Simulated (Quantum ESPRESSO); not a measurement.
# Carriers in CdH2 (invented, CdI2 type), part 3 of 6

Aim: where do the bands of CdH2 (invented, CdI2 type) have their extrema, how heavy are electrons and holes, and what Seebeck coefficient follows?

Quantum ESPRESSO 7.5; DFT PBE, scalar-relativistic, plane waves, SG15 norm-conserving pseudopotentials.

So far, gap on the ground-state mesh (eV): step 2 (a first look on a coarse mesh) 1.66; step 3 (relaxing the structure) 1.63. The relaxed cell has a = 3.170, c = 5.156 Å (conventional setting).

**4. Ground state**

The self-consistent density of the unstrained cell, on which its band runs build.

Input file scf.in:

```
 &control
    calculation='scf',
    prefix='x',
    outdir='./tmp',
    pseudo_dir='./pseudo',
    tprnfor=.true.,
    tstress=.true.,
 /
 &system
    ibrav=0,
    nat=3,
    ntyp=2,
    ecutwfc=60.0,
    occupations='fixed',
    nbnd=13,
 /
 &electrons
    conv_thr=1.0d-12,
    mixing_beta=0.7,
    electron_maxstep=100,
 /
ATOMIC_SPECIES
 Cd    112.4140  Cd.upf
 H       1.0080  H.upf
CELL_PARAMETERS angstrom
     3.169670941    0.000000000    0.000000000
    -1.584835470    2.745015557    0.000000000
     0.000000000    0.000000000    5.156278578
ATOMIC_POSITIONS crystal
 Cd     0.000000000   0.000000000   0.000000000
 H      0.333333333   0.666666667   0.197676118
 H      0.666666667   0.333333333   0.802323882
K_POINTS automatic
 9 9 4 0 0 0
```

The run is started by

```console
> OMP_NUM_THREADS=1 mpirun -n 4 pw.x -nk 4 -in scf.in > scf.out
```

Output:

```text
[banner, memory and clock lines left out]
Program PWSCF v.7.5

     Message from routine setup:
     using ibrav=0 with symmetry is DISCOURAGED, use correct ibrav instead

     G-vector sticks info

     bravais-lattice index     =            0
     lattice parameter (alat)  =       5.9898  a.u.
     unit-cell volume          =     302.7554 (a.u.)^3
     number of atoms/cell      =            3
     number of atomic types    =            2
     number of electrons       =        22.00
     number of Kohn-Sham states=           13
     kinetic-energy cutoff     =      60.0000  Ry
     charge density cutoff     =     240.0000  Ry
     scf convergence threshold =      1.0E-12
     mixing beta               =       0.7000
     number of iterations used =            8  plain     mixing
     Exchange-correlation= PBE
                           (   1   4   3   4   0   0   0)

     celldm(1)=   5.989810  celldm(2)=   0.000000  celldm(3)=   0.000000
     celldm(4)=   0.000000  celldm(5)=   0.000000  celldm(6)=   0.000000

     crystal axes: (cart. coord. in units of alat)
               a(1) = (   1.000000   0.000000   0.000000 )
               a(2) = (  -0.500000   0.866025   0.000000 )
               a(3) = (   0.000000   0.000000   1.626755 )

     reciprocal axes: (cart. coord. in units 2 pi/alat)
               b(1) = (  1.000000  0.577350 -0.000000 )
               b(2) = (  0.000000  1.154701  0.000000 )
               b(3) = (  0.000000 -0.000000  0.614721 )

     PseudoPot. # 1 for Cd read from file:
     ./pseudo/Cd.upf
     Pseudo is Norm-conserving, Zval = 20.0
     Using radial grid of  602 points,  6 beta functions with:
                l(1) =   0
                l(2) =   0
                l(3) =   1
                l(4) =   1
                l(5) =   2
                l(6) =   2

     PseudoPot. # 2 for H  read from file:
     ./pseudo/H.upf
     Pseudo is Norm-conserving, Zval =  1.0
     Using radial grid of  602 points,  2 beta functions with:
                l(1) =   0
                l(2) =   0

     atomic species   valence    mass     pseudopotential
     Cd               20.00   112.41400     Cd( 1.00)
     H                 1.00     1.00800     H ( 1.00)

     12 Sym. Ops., with inversion, found

   Cartesian axes

     site n.     atom                  positions (alat units)
         1        Cd     tau(   1) = (   0.0000000   0.0000000   0.0000000  )
         2        H      tau(   2) = (  -0.0000000   0.5773503   0.3215706  )
         3        H      tau(   3) = (   0.5000000   0.2886751   1.3051845  )

     number of k points=    43
                       cart. coord. in units 2pi/alat
        k(    1) = (   0.0000000   0.0000000   0.0000000), wk =   0.0061728
        k(    2) = (   0.0000000   0.0000000   0.1536802), wk =   0.0123457
        k(    3) = (   0.0000000   0.0000000  -0.3073603), wk =   0.0061728
        k(    4) = (   0.0000000   0.1283001   0.0000000), wk =   0.0370370
        k(    5) = (   0.0000000   0.1283001   0.1536802), wk =   0.0370370
        k(    6) = (   0.0000000   0.1283001  -0.3073603), wk =   0.0370370
        k(    7) = (   0.0000000   0.2566001   0.0000000), wk =   0.0370370
        k(    8) = (   0.0000000   0.2566001   0.1536802), wk =   0.0370370
        k(    9) = (   0.0000000   0.2566001  -0.3073603), wk =   0.0370370
        k(   10) = (   0.0000000   0.3849002   0.0000000), wk =   0.0370370
        k(   11) = (   0.0000000   0.3849002   0.1536802), wk =   0.0370370
        k(   12) = (   0.0000000   0.3849002  -0.3073603), wk =   0.0370370
        k(   13) = (   0.0000000   0.5132002   0.0000000), wk =   0.0370370
        k(   14) = (   0.0000000   0.5132002   0.1536802), wk =   0.0370370
        k(   15) = (   0.0000000   0.5132002  -0.3073603), wk =   0.0370370
        k(   16) = (   0.1111111   0.1924501   0.0000000), wk =   0.0370370
[...]
k(   36) = (   0.3333333   0.5773503  -0.3073603), wk =   0.0123457
        k(   37) = (   0.0000000   0.1283001  -0.1536802), wk =   0.0370370
        k(   38) = (   0.0000000   0.2566001  -0.1536802), wk =   0.0370370
        k(   39) = (   0.0000000   0.3849002  -0.1536802), wk =   0.0370370
        k(   40) = (   0.0000000   0.5132002  -0.1536802), wk =   0.0370370
        k(   41) = (  -0.1111111   0.3207501  -0.1536802), wk =   0.0740741
        k(   42) = (  -0.1111111   0.4490502  -0.1536802), wk =   0.0740741
        k(   43) = (  -0.2222222   0.5132002  -0.1536802), wk =   0.0740741

     Dense  grid:    19027 G-vectors     FFT dimensions: (  30,  30,  50)

     Initial potential from superposition of free atoms

     starting charge      21.9613, renormalised to      22.0000
     Starting wfcs are random

     per-process dynamical memory:    19.3 Mb

     Self-consistent Calculation

     iteration #  1     ecut=    60.00 Ry     beta= 0.70
     Davidson diagonalization with overlap
     ethr =  1.00E-02,  avg # of iterations =  9.5

     Threshold (ethr) on eigenvalues was too large:
     Diagonalizing with lowered threshold

     Davidson diagonalization with overlap
     ethr =  7.02E-04,  avg # of iterations =  1.3

     total energy              =    -313.07370321 Ry
     estimated scf accuracy    <       0.15018358 Ry

     iteration #  2     ecut=    60.00 Ry     beta= 0.70
     Davidson diagonalization with overlap
     ethr =  6.83E-04,  avg # of iterations =  2.0

     total energy              =    -313.10960792 Ry
     estimated scf accuracy    <       0.02303847 Ry

     iteration #  3     ecut=    60.00 Ry     beta= 0.70
     Davidson diagonalization with overlap
     ethr =  1.05E-04,  avg # of iterations =  2.1

     total energy              =    -313.11494769 Ry
     estimated scf accuracy    <       0.00020755 Ry

     iteration #  4     ecut=    60.00 Ry     beta= 0.70
     Davidson diagonalization with overlap
     ethr =  9.43E-07,  avg # of iterations =  3.3

     total energy              =    -313.11498357 Ry
     estimated scf accuracy    <       0.00001444 Ry

     iteration #  5     ecut=    60.00 Ry     beta= 0.70
     Davidson diagonalization with overlap
     ethr =  6.56E-08,  avg # of iterations =  2.0

     total energy              =    -313.11498649 Ry
     estimated scf accuracy    <       0.00000114 Ry

     iteration #  6     ecut=    60.00 Ry     beta= 0.70
     Davidson diagonalization with overlap
     ethr =  5.19E-09,  avg # of iterations =  2.0

     total energy              =    -313.11498658 Ry
     estimated scf accuracy    <       0.00000006 Ry

     iteration #  7     ecut=    60.00 Ry     beta= 0.70
     Davidson diagonalization with overlap
[...]
ethr =  2.14E-11,  avg # of iterations =  2.0

     total energy              =    -313.11498661 Ry
     estimated scf accuracy    <          6.5E-11 Ry

     iteration #  9     ecut=    60.00 Ry     beta= 0.70
     Davidson diagonalization with overlap
     ethr =  2.93E-13,  avg # of iterations =  2.0

     total energy              =    -313.11498661 Ry
     estimated scf accuracy    <          1.6E-12 Ry

     iteration # 10     ecut=    60.00 Ry     beta= 0.70
     Davidson diagonalization with overlap
     ethr =  1.00E-13,  avg # of iterations =  1.0

     End of self-consistent calculation

          k = 0.0000 0.0000 0.0000 (  2359 PWs)   bands (ev):

   -96.3789 -57.4162 -57.4162 -57.4148  -3.2449  -2.4769  -2.4769  -1.9727
    -1.9727  -1.5057   2.8196   9.9561  15.1299

          k = 0.0000 0.0000 0.1537 (  2394 PWs)   bands (ev):

   -96.3789 -57.4162 -57.4162 -57.4148  -3.2333  -2.4768  -2.4768  -1.9732
    -1.9732  -1.4043   2.4204  10.9114  14.7292

          k = 0.0000 0.0000-0.3074 (  2412 PWs)   bands (ev):

   -96.3789 -57.4162 -57.4162 -57.4148  -3.2221  -2.4766  -2.4766  -1.9737
    -1.9737  -1.2873   2.0441  12.2897  13.9012

          k = 0.0000 0.1283 0.0000 (  2381 PWs)   bands (ev):

   -96.3787 -57.4189 -57.4169 -57.4145  -3.0762  -2.5398  -2.3968  -2.0873
    -1.9861  -1.3909   3.1685  10.1555  14.4271

          k = 0.0000 0.1283 0.1537 (  2392 PWs)   bands (ev):

   -96.3787 -57.4189 -57.4169 -57.4145  -3.0683  -2.5403  -2.3967  -2.0919
    -1.9867  -1.2854   2.7703  11.0606  14.3325

          k = 0.0000 0.1283-0.3074 (  2400 PWs)   bands (ev):

   -96.3787 -57.4189 -57.4169 -57.4145  -3.0596  -2.5409  -2.3966  -2.0950
    -1.9872  -1.1712   2.4019  12.2931  13.5919

          k = 0.0000 0.2566 0.0000 (  2373 PWs)   bands (ev):

   -96.3783 -57.4259 -57.4187 -57.4138  -2.9434  -2.4824  -2.2906  -2.1889
    -2.0184  -0.9346   4.0354  10.7357  11.8458

          k = 0.0000 0.2566 0.1537 (  2372 PWs)   bands (ev):

   -96.3783 -57.4259 -57.4187 -57.4138  -2.9460  -2.4832  -2.2961  -2.1889
    -2.0191  -0.8218   3.6432  11.0371  12.8883

          k = 0.0000 0.2566-0.3074 (  2388 PWs)   bands (ev):

   -96.3783 -57.4259 -57.4187 -57.4138  -2.9416  -2.4857  -2.3000  -2.1888
    -2.0198  -0.7179   3.3067  11.3818  12.5901

          k = 0.0000 0.3849 0.0000 (  2371 PWs)   bands (ev):

   -96.3778 -57.4339 -57.4208 -57.4129  -3.1649  -2.5114  -2.1327  -2.0669
    -1.9273   0.0916   4.9013   9.3592  11.4888

          k = 0.0000 0.3849 0.1537 (  2376 PWs)   bands (ev):

   -96.3778 -57.4339 -57.4208 -57.4129  -3.1695  -2.5176  -2.1287  -2.0678
    -1.9273   0.2013   4.5932   9.1976  11.6836

          k = 0.0000 0.3849-0.3074 (  2388 PWs)   bands (ev):

   -96.3778 -57.4339 -57.4208 -57.4129  -3.1684  -2.5236  -2.1239  -2.0685
    -1.9273   0.2833   4.3791   9.1083  11.2147

          k = 0.0000 0.5132 0.0000 (  2362 PWs)   bands (ev):

   -96.3775 -57.4390 -57.4222 -57.4124  -3.3270  -2.6073  -2.0893  -1.9838
    -1.7571   1.4517   4.5968   8.7462  10.4881

          k = 0.0000 0.5132 0.1537 (  2375 PWs)   bands (ev):

   -96.3775 -57.4390 -57.4222 -57.4124  -3.3302  -2.6127  -2.0903  -1.9765
    -1.7571   1.5410   4.5707   8.4479   9.9616

          k = 0.0000 0.5132-0.3074 (  2374 PWs)   bands (ev):

   -96.3775 -57.4390 -57.4222 -57.4124  -3.3313  -2.6180  -2.0912  -1.9687
    -1.7570   1.5976   4.6360   8.1247   9.4975

          k = 0.1111 0.1925 0.0000 (  2375 PWs)   bands (ev):

   -96.3784 -57.4236 -57.4184 -57.4140  -2.8296  -2.6770  -2.2373  -2.2214
    -2.0196  -1.0910   3.7755  10.5490  13.1655

          k = 0.1111 0.1925 0.1537 (  2383 PWs)   bands (ev):

[...]
k = 0.1111 0.1925-0.3074 (  2380 PWs)   bands (ev):

[...]
k = 0.1111 0.3208 0.0000 (  2375 PWs)   bands (ev):

[...]
k = 0.1111 0.3208 0.1537 (  2383 PWs)   bands (ev):

[...]
k = 0.1111 0.3208-0.3074 (  2380 PWs)   bands (ev):

[...]
k = 0.1111 0.4491 0.0000 (  2367 PWs)   bands (ev):

[...]
k = 0.1111 0.4491 0.1537 (  2368 PWs)   bands (ev):

[...]
k = 0.1111 0.4491-0.3074 (  2372 PWs)   bands (ev):

[...]
k = 0.1111 0.5774 0.0000 (  2372 PWs)   bands (ev):

[...]
k = 0.1111 0.5774 0.1537 (  2374 PWs)   bands (ev):

[...]
k = 0.1111 0.5774-0.3074 (  2382 PWs)   bands (ev):

[...]
k = 0.2222 0.3849 0.0000 (  2377 PWs)   bands (ev):

[...]
k = 0.2222 0.3849 0.1537 (  2380 PWs)   bands (ev):

[...]
k = 0.2222 0.3849-0.3074 (  2376 PWs)   bands (ev):

[...]
k = 0.2222 0.5132 0.0000 (  2369 PWs)   bands (ev):

[...]
k = 0.2222 0.5132 0.1537 (  2371 PWs)   bands (ev):

[...]
k = 0.2222 0.5132-0.3074 (  2358 PWs)   bands (ev):

[...]
k = 0.3333 0.5774 0.0000 (  2400 PWs)   bands (ev):

[...]
k = 0.3333 0.5774 0.1537 (  2358 PWs)   bands (ev):

[...]
k = 0.3333 0.5774-0.3074 (  2358 PWs)   bands (ev):

   -96.3772 -57.4329 -57.4329 -57.4120  -2.7408  -2.7408  -2.2896  -2.2896
    -1.9952   4.1568   4.1568   7.1741  11.0434

          k = 0.0000 0.1283-0.1537 (  2392 PWs)   bands (ev):

   -96.3787 -57.4189 -57.4169 -57.4145  -3.0671  -2.5405  -2.3967  -2.0909
    -1.9867  -1.2896   2.7745  11.0661  14.0488

          k = 0.0000 0.2566-0.1537 (  2372 PWs)   bands (ev):

   -96.3783 -57.4259 -57.4187 -57.4138  -2.9390  -2.4850  -2.2950  -2.1888
    -2.0191  -0.8404   3.6731  11.1987  11.9925

          k = 0.0000 0.3849-0.1537 (  2376 PWs)   bands (ev):

   -96.3778 -57.4339 -57.4208 -57.4129  -3.1637  -2.5176  -2.1278  -2.0677
    -1.9274   0.1663   4.6888   9.1239  11.3205

          k = 0.0000 0.5132-0.1537 (  2375 PWs)   bands (ev):

   -96.3775 -57.4390 -57.4222 -57.4124  -3.3281  -2.6127  -2.0902  -1.9760
    -1.7571   1.5048   4.6680   8.3393   9.9461

          k =-0.1111 0.3208-0.1537 (  2383 PWs)   bands (ev):

   -96.3779 -57.4305 -57.4209 -57.4132  -2.9532  -2.5001  -2.3709  -2.0878
    -1.9843  -0.1844   4.3653  10.3808  11.2834

          k =-0.1111 0.4491-0.1537 (  2368 PWs)   bands (ev):

   -96.3775 -57.4365 -57.4232 -57.4125  -3.1722  -2.5433  -2.1890  -2.0851
    -1.8741   1.1379   4.9925   8.4696  10.4744

          k =-0.2222 0.5132-0.1537 (  2371 PWs)   bands (ev):

   -96.3773 -57.4363 -57.4278 -57.4121  -3.0074  -2.4713  -2.4229  -2.1428
    -1.9528   2.6061   4.8775   7.7912  10.2335

     highest occupied, lowest unoccupied level (ev):     5.2578    6.8923

!    total energy              =    -313.11498661 Ry
     estimated scf accuracy    <          3.0E-14 Ry

     The total energy is the sum of the following terms:
     one-electron contribution =    -259.34939747 Ry
     hartree contribution      =     128.38822244 Ry
     xc contribution           =     -29.07243612 Ry
     ewald contribution        =    -153.08137546 Ry

     convergence has been achieved in  10 iterations

     Forces acting on atoms (cartesian axes, Ry/au):

     atom    1 type  1   force =     0.00000000    0.00000000    0.00000000
     atom    2 type  2   force =    -0.00000000   -0.00000000   -0.00000874
     atom    3 type  2   force =     0.00000000    0.00000000    0.00000874

     Total force =     0.000012     Total SCF correction =     0.000000

     Computing stress (Cartesian axis) and pressure

          total   stress  (Ry/bohr**3)                   (kbar)     P=       -0.72
  -0.00000444   0.00000000  -0.00000000           -0.65        0.00       -0.00
   0.00000000  -0.00000444  -0.00000000            0.00       -0.65       -0.00
   0.00000000   0.00000000  -0.00000591            0.00        0.00       -0.87

     XML data file, charge density, pseudopotentials, collected wavefunctions
```

Elapsed: 6.5 s, on 4 MPI ranks of Arm Neoverse V1, shared host; peak memory 0.09 GiB.

At this level the gap is 1.63 eV on the k-mesh of the self-consistent run, which can miss the band edges.

[end of part 3 of 6]

[Launcher and loader lines and one remark on files are left out of these logs.]

[Logs are printed without paths, hosts, clocks, repeated set-up lines and the standing remarks that a program may print on its own settings, such as how far it seeks lower states.]

[Hosts, paths, dates, database ids (printed as entryN), source tags and the programs' standing remarks are cut or masked in the printed files.]
